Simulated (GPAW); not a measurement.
# Ag L₃-edge XANES of InAg (Pm-3m), part 2 of 3

What does one-electron theory with a core hole give for the Ag L₃ edge of InAg (Pm-3m)?

GPAW 26.7.0; X-ray absorption from dipole matrix elements to empty bands, plane-wave PAW LDA.

So far. Step 2 (Ground state of the crystal): The mesh shows no gap, so the system is treated as a metal and the core electron is put at the Fermi level (neutral cell). Step 3 (Spectrum without a core hole, Ag atom 2): Main maxima below 30 eV (height): 3.4 eV (1.08) and 16.0 eV (1.44). At an L edge the dipole rule selects empty d and s states; the absorber's d shell is nominally full, so the onset shows only d character mixed into the empty bands.

## (5) Spectrum with XCH, Ag atom 2

The holes are 6.9 Å apart. In GPAW the data set carries the hole's charge, so charge=0 means a charged cell and charge=-1 a neutral one. The excited electron is kept in the cell, where it fills the lowest empty states and screens the hole. After the field has converged, empty bands are computed with the density fixed and the dipole matrix elements are summed.

Contents of xas.py:

```python
import numpy as np
from ase import Atoms
from ase.parallel import parprint, paropen
from gpaw import GPAW, PW, FermiDirac, Mixer, MixerDif, setup_paths
from gpaw.test import gen
setup_paths.insert(0, '.')
gen('Ag', name='fch2p', xcname='LDA', corehole=(2, 1, 1), write_xml=True)
from gpaw.mpi import world
world.barrier()

atoms = Atoms('In8Ag8',
    cell=[[6.92957732, 0, 0],
     [0, 6.92957732, 0],
     [0, 0, 6.92957732]],
    scaled_positions=[[0.25, 0.25, 0.25],
     [0.25, 0.25, 0.75],
     [0.25, 0.75, 0.25],
     [0.75, 0.25, 0.25],
     [0.25, 0.75, 0.75],
     [0.75, 0.25, 0.75],
     [0.75, 0.75, 0.25],
     [0.75, 0.75, 0.75],
     [0, 0, 0],
     [0, 0, 0.5],
     [0, 0.5, 0],
     [0.5, 0, 0],
     [0, 0.5, 0.5],
     [0.5, 0, 0.5],
     [0.5, 0.5, 0],
     [0.5, 0.5, 0.5]],
    pbc=True)
atoms.calc = calc = GPAW(legacy_gpaw=True, mode=PW(430), xc='LDA', setups={8: 'fch2p'},
    kpts={'size': (4, 4, 4), 'gamma': True}, occupations=FermiDirac(0.1),
    charge=-1, mixer=Mixer(0.1, 5, 50), maxiter=150,
    convergence={'density': 0.0001}, txt='scf.txt')
energy = atoms.get_potential_energy() + calc.get_reference_energy()
ef = calc.get_fermi_level()
out = dict(energy=energy, fermi=ef, forces=atoms.get_forces().tolist())
parprint(f'all-electron energy {energy:.4f} eV, Fermi level {ef:.4f} eV')
ev = np.array([[calc.get_eigenvalues(k, s) for k in range(len(calc.get_ibz_k_points()))] for s in range(calc.get_number_of_spins())])
out['homo'], out['lumo'], out['counts'] = ev[ev < ef].max(), ev[ev > ef].min(), sorted(set((ev < ef).sum((0, 2)).tolist()))
out['filled'] = (ev[:, 0] < ef).sum(1).tolist()

from ase.units import Ha
from gpaw.xas import dipole_matrix_elements
nb = int(calc.get_number_of_electrons() / 2) + 200
top, nb = nb, nb + 8 + nb // 12
nscf = calc.fixed_density(kpts={'size': (4, 4, 4), 'gamma': True}, nbands=nb,
    convergence={'bands': top, 'eigenstates': 1e-5}, maxiter=60, txt='nscf.txt')
cell = atoms.cell.array
ops = [cell.T @ U.T @ np.linalg.inv(cell.T) for U in nscf.wfs.kd.symmetry.op_scc]
E = np.arange(-6, 34, 0.1)
fwhm = np.interp(E, [4, 25], [2.4, 3.5])
Y, X, zero, highest = 0, 0, 1e9, 1e9
for spin in range(nscf.get_number_of_spins()):
    wfs = nscf.wfs
    A = dipole_matrix_elements(wfs.setups[8])
    eps = np.zeros((wfs.kd.nibzkpts, nb))
    d = np.zeros((3, A.shape[1], wfs.kd.nibzkpts, nb), complex)
    for kpt in wfs.kpt_u:
        if kpt.s == spin and 8 in kpt.P_ani:
            eps[kpt.k] = kpt.eps_n * Ha
            d[:, :, kpt.k] = (kpt.weight * wfs.nspins / 2) ** 0.5 * np.inner(A, kpt.P_ani[8])
    world.sum(eps)
    world.sum(d)
    T = np.einsum('amkn,bmkn->abkn', d, d.conj()).real
    T = sum(np.einsum('ai,ijkn,bj->abkn', R, T, R) for R in ops) / len(ops)
    empty = eps > ef
    zero, highest = min(zero, eps[empty].min()), min(highest, eps[:, top - 1].min())
    lines = [(eps, T, empty)] if spin == 0 else lines + [(eps, T, empty)]
for eps, T, empty in lines:
    f = np.einsum('aakn->akn', T).reshape(3, -1)
    x = eps.ravel() - zero
    w = np.interp(x, E, fwhm) / 2.35482
    g = np.exp(-0.5 * ((E[:, None] - x) / w) ** 2) / (w * (2 * np.pi) ** 0.5)
    Y = Y + (f * empty.ravel()) @ g.T
    X = X + (f * ~empty.ravel()) @ g.T
out.update(E=E.round(2).tolist(), xas=Y.tolist(), xes=X.tolist(), zero=zero, valid=highest - zero, nk=len(eps), nb=nb)
for i in range(0, len(E), 10):
    parprint(f'{E[i]:7.2f}', *(f'{v:10.3e}' for v in Y[:, i]))
import json
with paropen('out.json', 'w') as f:
    json.dump(out, f)
```

Command:

```
$ OMP_NUM_THREADS=1 mpirun -n 4 gpaw python xas.py
```

Numbers of over 12 decimals in the logs are rounded to 6 here.

What it wrote:

```text
Input parameters:
  charge: -1
  convergence: {density: 0.0001}
  kpts: {gamma: True,
         size: (4, 4, 4)}
  maxiter: 150
  mixer: {backend: pulay,
          beta: 0.1,
          method: separate,
          nmaxold: 5,
          weight: 50}
  mode: {ecut: 430.0,
         name: pw}
  occupations: {fixmagmom: False,
                name: fermi-dirac,
                width: 0.1}
  setups: {8: fch2p}

Initialize ...

[... PAW data sets ...]

Reference energy: -2430986.673410  # eV

Spin-paired calculation

[... convergence settings ...]
Symmetries present (total): 48
  [... symmetry matrices ...]

64 k-points: 4 x 4 x 4 Monkhorst-Pack grid + [1/8,1/8,1/8]
10 k-points in the irreducible part of the Brillouin zone
       k-points in crystal coordinates                weights
   0:     0.00000000    0.00000000    0.00000000          1/64
   1:     0.25000000    0.00000000    0.00000000          6/64
   2:     0.25000000    0.25000000    0.00000000         12/64
   3:     0.25000000    0.25000000    0.25000000          8/64
   4:     0.50000000    0.00000000    0.00000000          3/64
   5:     0.50000000    0.25000000    0.00000000         12/64
   6:     0.50000000    0.25000000    0.25000000         12/64
   7:     0.50000000    0.50000000    0.00000000          3/64
   8:     0.50000000    0.50000000    0.25000000          6/64
   9:     0.50000000    0.50000000    0.50000000          1/64

Wave functions: Plane wave expansion
  Cutoff energy: 430.000 eV
  Number of coefficients (min, max): 6718, 6816
  Pulay-stress correction: 0.000000 eV/Ang^3 (de/decut=0.000000)
  Using FFTW library
  Wavefunction extrapolation:
    Improved wavefunction reuse through dual PAW basis

Occupation numbers: Fermi-Dirac:
  width: 0.1000  # eV

Eigensolver
   Davidson(niter=2)

Densities:
  Coarse grid: 35*35*35 grid
  Fine grid: 70*70*70 grid
  Total Charge: 0.000000

Density mixing:
  Method: separate
  Backend: pulay
  Linear mixing parameter: 0.1
  old densities: 5
  Width of damping distribution: 1.1
  Damping of long wavelength oscillations: 50

[... Hamiltonian set-up ...]
Number of atoms: 16
Number of atomic orbitals: 168
Number of bands in calculation: 149
Number of valence electrons: 241
Bands to converge: occupied

... initialized

Initializing position-dependent things.

Density initialized from atomic densities
Creating initial wave functions:
  149 bands from LCAO basis set

Positions:
   0 In     1.732394    1.732394    1.732394    ( 0.0000,  0.0000,  0.0000)
   1 In     1.732394    1.732394    5.197183    ( 0.0000,  0.0000,  0.0000)
   2 In     1.732394    5.197183    1.732394    ( 0.0000,  0.0000,  0.0000)
   3 In     5.197183    1.732394    1.732394    ( 0.0000,  0.0000,  0.0000)
   4 In     1.732394    5.197183    5.197183    ( 0.0000,  0.0000,  0.0000)
   5 In     5.197183    1.732394    5.197183    ( 0.0000,  0.0000,  0.0000)
   6 In     5.197183    5.197183    1.732394    ( 0.0000,  0.0000,  0.0000)
[...]
13 Ag     3.464789    0.000000    3.464789    ( 0.0000,  0.0000,  0.0000)
  14 Ag     3.464789    3.464789    0.000000    ( 0.0000,  0.0000,  0.0000)
  15 Ag     3.464789    3.464789    3.464789    ( 0.0000,  0.0000,  0.0000)

Unit cell:
           periodic     x           y           z      points  spacing
  1. axis:    yes    6.929577    0.000000    0.000000    35     0.1980
  2. axis:    yes    0.000000    6.929577    0.000000    35     0.1980
  3. axis:    yes    0.000000    0.000000    6.929577    35     0.1980

  Lengths:   6.929577   6.929577   6.929577
  Angles:   90.000000  90.000000  90.000000

Effective grid spacing dv^(1/3) = 0.1980

iter:   1   -73.114997
iter:   2   -67.371424   -1.67  -1.38
iter:   3   -64.717207   -1.67  -1.51
iter:   4   -64.413361   -2.79  -1.76
iter:   5   -64.332558   -2.94  -1.91
iter:   6   -64.259999   -3.08  -2.13
iter:   7   -64.232952c  -4.10  -3.02
iter:   8   -64.227523c  -4.14  -3.24
iter:   9   -64.226981c  -5.68  -3.60
iter:  10   -64.227021c  -6.08  -3.70
iter:  11   -64.227070c  -6.22  -3.81
iter:  12   -64.226929c  -5.98  -4.15c
iter:  13   -64.226939c  -6.93  -4.14c
iter:  14   -64.226928c  -6.69  -4.18c
iter:  15   -64.226925c  -7.71c -4.55c

Converged after 15 iterations.

Dipole moment: (-0.000000, -0.000000, -0.000000) |e|*Ang

Energy contributions relative to reference atoms: (reference = -2430986.673410)

Kinetic:        +63.339619
Potential:      -64.573674
External:        +0.000000
XC:             -66.183342
Entropy (-ST):   -0.229330
Local:           +3.305137
SIC:             +0.000000
--------------------------
Free energy:    -64.341590
Extrapolated:   -64.226925

Showing only first 2 kpts
 Kpt  Band  Eigenvalues  Occupancy
  0   118      6.48402    2.00000
  0   119      6.48402    2.00000
  0   120      6.49105    2.00000
  0   121      7.64758    1.76840

  1   118      6.55888    2.00000
  1   119      7.81520    1.17648
  1   120      7.81520    1.17648
[...]
Fermi level: 7.85087

No gap
No difference between direct/indirect transitions

Forces in eV/Ang:
  0 In    0.16025    0.16025    0.16025
  1 In    0.16025    0.16025   -0.16025
  2 In    0.16025   -0.16025    0.16025
  3 In   -0.16025    0.16025    0.16025
  4 In    0.16025   -0.16025   -0.16025
  5 In   -0.16025    0.16025   -0.16025
  6 In   -0.16025   -0.16025    0.16025
[...]
13 Ag    0.00000    0.00000    0.00000
 14 Ag    0.00000    0.00000    0.00000
 15 Ag   -0.00000    0.00000   -0.00000
Scalar-relativistic atomic LDA calculation for Ag (Silver, Z=47)
Core hole in 2p state (2p occupation: 5.0)
750 radial gridpoints.
|------------------------------------------------|
|------------------------------------------------|
[... the atom generator's iteration count ...]

Energy contributions:
-------------------------
Kinetic:    +5382.049573
XC:          -139.239123
Potential: -10426.692819
-------------------------
Total:      -5183.882370

state      eigenvalue         ekin         rmax
-----------------------------------------------
1s^2.0 :  -935.706073  1180.107589        0.020
2s^2.0 :  -140.979903   246.562069        0.114
2p^5.0 :  -127.535719   235.527054        0.091
3s^2.0 :   -26.643061    69.777410        0.329
3p^6.0 :   -22.103455    65.181279        0.321
3d^10.0:   -14.891474    59.869649        0.266
4s^2.0 :    -4.104533    18.097505        0.804
4p^6.0 :    -2.742751    15.187674        0.851
4d^10.0:    -0.772646     9.230113        0.978
5s^1.0 :    -0.484124     2.113827        2.260
5p^0.0 :    -0.277542     1.241982        2.830
-----------------------------------------------
(units: Bohr and Hartree)

Generating PAW setup
Kinetic energy of the core from tauc = 5328.867514319916
Cutoffs:
rc(s)=2.430
rc(p)=2.510
rc(d)=2.230
rc(vbar)=2.460
rc(comp)=2.370
rc(nct)=2.510

Kinetic energy of the core states: 5196.508577
Charge: 1.0
Core electrons: 29.0
Valence electrons: 17.0
Pseudo-core charge: 0.052912
Shape function alpha=1.780
Pseudo-electron charge 5.158530
state    eigenvalue         norm
--------------------------------
5s(1) :    -0.484124     1.105036
*s    :     0.515876
4p(6) :    -2.742751     0.077046
5p(0) :    -0.277542     1.013030
4d(10):    -0.772646     0.353831
*d    :     0.227354
--------------------------------

Diagonalizing with gridspacing h=0.050

state   all-electron     PAW
-------------------------------
5s:      -0.484124    -0.484379
4p:      -2.742751    -2.743231
4d:      -0.772646    -0.773501
*f:                   -0.020772
-------------------------------
all-electron energy -2431050.9003 eV, Fermi level 7.8509 eV
[...]
31.00  4.101e-06  4.101e-06  4.101e-06
  32.00  3.849e-06  3.849e-06  3.849e-06
  33.00  3.322e-06  3.322e-06  3.322e-06
```

Run time: 11 min. Hardware: 4 MPI ranks of Arm Neoverse N1, shared host; peak memory 0.53 GiB; 43 min of CPU time.

The Ag L₃ spectrum, Ag atom 2, excited-electron core hole (neutral cell) (energy from the lowest empty level; intensity scaled to a mean of 1 over the first 20 eV):

```tsv
E (eV)	intensity
-2.0	0.02
-1.5	0.06
-1.0	0.14
-0.5	0.24
0.0	0.37
0.5	0.49
1.0	0.60
1.5	0.68
2.0	0.74
2.5	0.79
3.0	0.82
3.5	0.83
4.0	0.82
4.5	0.80
5.0	0.77
5.5	0.74
6.0	0.73
6.5	0.74
7.0	0.77
7.5	0.80
8.0	0.83
8.5	0.85
9.0	0.87
9.5	0.89
10.0	0.89
10.5	0.85
11.0	0.80
11.5	0.77
12.0	0.78
12.5	0.86
13.0	0.98
13.5	1.14
14.0	1.30
14.5	1.45
15.0	1.57
15.5	1.63
16.0	1.64
16.5	1.61
17.0	1.55
17.5	1.47
18.0	1.39
18.5	1.32
19.0	1.28
19.5	1.26
20.0	1.26
20.5	1.27
21.0	1.27
21.5	1.27
22.0	1.24
22.5	1.21
23.0	1.17
23.5	1.14
24.0	1.10
24.5	1.07
25.0	1.05
25.5	1.05
26.0	1.05
26.5	1.07
27.0	1.10
27.5	1.14
28.0	1.18
28.5	1.23
29.0	1.28
29.5	1.33
30.0	1.37
30.5	1.40
31.0	1.41
31.5	1.38
```

Main maxima below 30 eV (height): 3.6 eV (0.83), 9.8 eV (0.89) and 15.8 eV (1.64). 

## (6) Supercell without a hole, the energy reference

The cell and mesh change for the next run, so it gets a reference energy of its own.

Contents of scf.py:

```python
import numpy as np
from ase import Atoms
from ase.parallel import parprint, paropen
from gpaw import GPAW, PW, FermiDirac, Mixer, MixerDif, setup_paths
from gpaw.test import gen
setup_paths.insert(0, '.')
gen('Ag', name='nch2p', xcname='LDA', corehole=(2, 1, 0), write_xml=True)
from gpaw.mpi import world
world.barrier()

atoms = Atoms('In4Ag4',
    cell=[[3.46478866, 3.46478866, 3.46478866],
     [-3.46478866, 3.46478866, -3.46478866],
     [-3.46478866, -3.46478866, 3.46478866]],
    scaled_positions=[[0.5, 0, 0],
     [0.5, 0.5, 0.5],
     [0, 0, 0.5],
     [0, 0.5, 0],
     [0, 0, 0],
     [0, 0.5, 0.5],
     [0.5, 0, 0.5],
     [0.5, 0.5, 0]],
    pbc=True)
atoms.calc = calc = GPAW(legacy_gpaw=True, mode=PW(430), xc='LDA', setups={4: 'nch2p'},
    kpts={'size': (5, 5, 5), 'gamma': True}, occupations=FermiDirac(0.1),
    charge=0, mixer=Mixer(0.1, 5, 50), maxiter=150,
    convergence={'density': 0.0001}, txt='scf.txt')
energy = atoms.get_potential_energy() + calc.get_reference_energy()
ef = calc.get_fermi_level()
out = dict(energy=energy, fermi=ef, forces=atoms.get_forces().tolist())
parprint(f'all-electron energy {energy:.4f} eV, Fermi level {ef:.4f} eV')
ev = np.array([[calc.get_eigenvalues(k, s) for k in range(len(calc.get_ibz_k_points()))] for s in range(calc.get_number_of_spins())])
out['homo'], out['lumo'], out['counts'] = ev[ev < ef].max(), ev[ev > ef].min(), sorted(set((ev < ef).sum((0, 2)).tolist()))
out['filled'] = (ev[:, 0] < ef).sum(1).tolist()
import json
with paropen('out.json', 'w') as f:
    json.dump(out, f)
```

Command:

```
$ OMP_NUM_THREADS=1 mpirun -n 4 gpaw python scf.py
```

What it wrote:

```text
Input parameters:
  convergence: {density: 0.0001}
  kpts: {gamma: True,
         size: (5, 5, 5)}
  maxiter: 150
  mixer: {backend: pulay,
          beta: 0.1,
          method: separate,
          nmaxold: 5,
          weight: 50}
  mode: {ecut: 430.0,
         name: pw}
  occupations: {fixmagmom: False,
                name: fermi-dirac,
                width: 0.1}
  setups: {4: nch2p}

Initialize ...

[...]
*s    :     0.826971
4p(6) :    -2.156374     0.098157
5p(0) :    -0.031010     1.000632
4d(10):    -0.281652     0.447815
*d    :     0.718348
--------------------------------

Diagonalizing with gridspacing h=0.050

state   all-electron     PAW
-------------------------------
5s:      -0.173029    -0.173164
4p:      -2.156374    -2.156890
4d:      -0.281652    -0.282465
*f:                    0.070818
-------------------------------
all-electron energy -1217223.9827 eV, Fermi level 7.8332 eV
[key lines of the parts left out:]
Converged after 17 iterations.
Dipole moment: (0.000000, 0.000000, 0.000000) |e|*Ang
Free energy:    -28.740082
Fermi level: 7.83321
```

Elapsed: 47 s, on 4 MPI ranks; peak memory 0.22 GiB.

Reference energy: -1217223.983 eV with the cores included.

## (7) Spectrum with XCH, Ag atom 2

A smaller cell brings the holes closer; here they are 6.0 Å apart.

Changed against the first core-hole run: supercell atoms from 16 to 8; the field's mesh follows (4×4×4 to 5×5×5).

Edit xas.py of step 5 so:

```diff
@@ -10,25 +10,17 @@
 
-atoms = Atoms('In8Ag8',
-    cell=[[6.92957732, 0, 0],
-     [0, 6.92957732, 0],
-     [0, 0, 6.92957732]],
-    scaled_positions=[[0.25, 0.25, 0.25],
-     [0.25, 0.25, 0.75],
-     [0.25, 0.75, 0.25],
-     [0.75, 0.25, 0.25],
-     [0.25, 0.75, 0.75],
-     [0.75, 0.25, 0.75],
-     [0.75, 0.75, 0.25],
-     [0.75, 0.75, 0.75],
-     [0, 0, 0],
+atoms = Atoms('In4Ag4',
+    cell=[[3.46478866, 3.46478866, 3.46478866],
+     [-3.46478866, 3.46478866, -3.46478866],
+     [-3.46478866, -3.46478866, 3.46478866]],
+    scaled_positions=[[0.5, 0, 0],
+     [0.5, 0.5, 0.5],
      [0, 0, 0.5],
      [0, 0.5, 0],
-     [0.5, 0, 0],
+     [0, 0, 0],
      [0, 0.5, 0.5],
      [0.5, 0, 0.5],
-     [0.5, 0.5, 0],
-     [0.5, 0.5, 0.5]],
+     [0.5, 0.5, 0]],
     pbc=True)
-atoms.calc = calc = GPAW(legacy_gpaw=True, mode=PW(430), xc='LDA', setups={8: 'fch2p'},
-    kpts={'size': (4, 4, 4), 'gamma': True}, occupations=FermiDirac(0.1),
+atoms.calc = calc = GPAW(legacy_gpaw=True, mode=PW(430), xc='LDA', setups={4: 'fch2p'},
+    kpts={'size': (5, 5, 5), 'gamma': True}, occupations=FermiDirac(0.1),
     charge=-1, mixer=Mixer(0.1, 5, 50), maxiter=150,
@@ -45,5 +37,5 @@
 from gpaw.xas import dipole_matrix_elements
-nb = int(calc.get_number_of_electrons() / 2) + 200
+nb = int(calc.get_number_of_electrons() / 2) + 102
 top, nb = nb, nb + 8 + nb // 12
-nscf = calc.fixed_density(kpts={'size': (4, 4, 4), 'gamma': True}, nbands=nb,
+nscf = calc.fixed_density(kpts={'size': (5, 5, 5), 'gamma': True}, nbands=nb,
     convergence={'bands': top, 'eigenstates': 1e-5}, maxiter=60, txt='nscf.txt')
@@ -56,3 +48,3 @@
     wfs = nscf.wfs
-    A = dipole_matrix_elements(wfs.setups[8])
+    A = dipole_matrix_elements(wfs.setups[4])
     eps = np.zeros((wfs.kd.nibzkpts, nb))
@@ -60,5 +52,5 @@
     for kpt in wfs.kpt_u:
-        if kpt.s == spin and 8 in kpt.P_ani:
+        if kpt.s == spin and 4 in kpt.P_ani:
             eps[kpt.k] = kpt.eps_n * Ha
-            d[:, :, kpt.k] = (kpt.weight * wfs.nspins / 2) ** 0.5 * np.inner(A, kpt.P_ani[8])
+            d[:, :, kpt.k] = (kpt.weight * wfs.nspins / 2) ** 0.5 * np.inner(A, kpt.P_ani[4])
     world.sum(eps)
```

Command:

```
$ OMP_NUM_THREADS=1 mpirun -n 4 gpaw python xas.py
```

What it wrote:

```text
Input parameters:
  charge: -1
  convergence: {density: 0.0001}
  kpts: {gamma: True,
         size: (5, 5, 5)}
  maxiter: 150
  mixer: {backend: pulay,
          beta: 0.1,
          method: separate,
          nmaxold: 5,
          weight: 50}
  mode: {ecut: 430.0,
         name: pw}
  occupations: {fixmagmom: False,
                name: fermi-dirac,
                width: 0.1}
  setups: {4: fch2p}

Initialize ...

[...]
*d    :     0.227354
--------------------------------

Diagonalizing with gridspacing h=0.050

state   all-electron     PAW
-------------------------------
5s:      -0.484124    -0.484379
4p:      -2.742751    -2.743231
4d:      -0.772646    -0.773501
*f:                   -0.020772
-------------------------------
all-electron energy -1213827.0675 eV, Fermi level 8.0619 eV
[...]
32.00  3.744e-06  3.744e-06  3.744e-06
  33.00  3.196e-06  3.196e-06  3.196e-06
[key lines of the parts left out:]
Converged after 16 iterations.
Dipole moment: (0.000000, 0.000000, 0.000000) |e|*Ang
Free energy:    -35.737044
Fermi level: 8.06194
```

Elapsed: 2 min, on 4 MPI ranks; peak memory 0.28 GiB.

```tsv
E (eV)	first run	this run
-2.0	0.02	0.02
-1.0	0.14	0.11
0.0	0.37	0.35
1.0	0.60	0.62
2.0	0.74	0.77
3.0	0.82	0.84
4.0	0.82	0.81
5.0	0.77	0.73
6.0	0.73	0.72
7.0	0.77	0.78
8.0	0.83	0.83
9.0	0.87	0.87
10.0	0.89	0.84
11.0	0.80	0.78
12.0	0.78	0.83
13.0	0.98	1.03
14.0	1.30	1.37
15.0	1.57	1.58
16.0	1.64	1.58
17.0	1.55	1.49
18.0	1.39	1.38
19.0	1.28	1.28
20.0	1.26	1.24
21.0	1.27	1.26
22.0	1.24	1.24
23.0	1.17	1.17
24.0	1.10	1.09
25.0	1.05	1.05
26.0	1.05	1.05
27.0	1.10	1.09
28.0	1.18	1.17
29.0	1.28	1.29
30.0	1.37	1.40
31.0	1.41	1.41
```

The scaled spectrum changes by 3 % r.m.s. The highest intensity below 24 eV goes from 15.8 eV (1.64) to 15.4 eV (1.60).

The photon energy of the zero moves by +0.05 eV.

(Continued in part 3 of 3.)

[Banner, clock and machine lines of the logs are left out without a mark of their own.]

[Logs are printed without paths, hosts, clocks, repeated set-up lines and the standing remarks that a program may print on its own settings, such as how far it seeks lower states.]

[Hosts, paths, dates, database ids (printed as entryN), source tags and the programs' standing remarks are cut or masked in the printed files.]

[Lists of maxima count a maximum above −3 eV only where it reaches 4 % of the highest in the window and stands out from its surroundings by 2 % of it (1.5 % where it reaches 55 %); shoulders and weaker maxima are passed over, and of the rest the first, up to two pre-edge ones and the few strongest are named.]
